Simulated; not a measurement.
# Calculated records

**Is Zr3SbC antiperovskite a stable metal?**

Symmetry: Pm-3m, No. 221, cubic system. The conventional cell has a = 4.568 Å, b = 4.568 Å, c = 4.568 Å, α = 90.00°, β = 90.00°, γ = 90.00°. Sb has 12 Zr at 3.23 Å nearest. Zr has 2 C at 2.28 Å and 4 Sb at 3.23 Å and 8 Zr at 3.23 Å nearest. Nearest to C lie 6 Zr at 2.28 Å. Farther neighbours are not listed.

```xyz
5
Lattice="4.5679 0.0000 0.0000 0.0000 4.5679 0.0000 0.0000 0.0000 4.5679" Properties=species:S:1:pos:R:3 pbc="T T T"
Sb    0.0000    0.0000    0.0000
Zr    2.2839    2.2839    0.0000
Zr    2.2839    0.0000    2.2839
Zr    0.0000    2.2839    2.2839
C     2.2839    2.2839    2.2839
```

```
method                                              : DFT PBE, scalar-relativistic, plane waves, PAW; PAW set soft_1
program                                             : unnamed code
settings of one run                                 : cutoff 420 eV, 6×6×6 k-mesh, Methfessel-Paxton occupations, smearing width 0.2 eV, 2×2×2 q-mesh, PAW set soft 1
cost                                                : 6 runs, 6.1 min in all on 8 threads of Arm Neoverse N1, shared host (the runs of this entry)
notes                                               : The structure was built from a prototype and need not be the compound’s stable phase. The program’s warnings: vibrations at or below zero. The structure is a hand-built model. The structure was built by hand as an ordered model, and its stability against other phases was not tested.
phonon run of the rows without a label of their own : PBE, q 2×2×2, k 6×6×6
softest mode on the q mesh                          : -117 cm⁻¹ at q = (0, 0, 0.5)
highest frequency, solved or plainly interpolated   : 503 cm⁻¹
```

The lattice is dynamically unstable at this level: a mode at q = (0, 0, 0.5) is imaginary, 117i cm⁻¹, so no harmonic coupling constant or resistivity is defined for this structure. These meshes are coarse, and single modes of a metal can move by tens of cm⁻¹ with the k mesh. The phonon runs are not spin-polarised.

[Logs are printed without paths, hosts, clocks, repeated set-up lines and the standing remarks that a program may print on its own settings, such as how far it seeks lower states.]

[Hosts, paths, dates, database ids (printed as entryN), source tags and the programs' standing remarks are cut or masked in the printed files.]
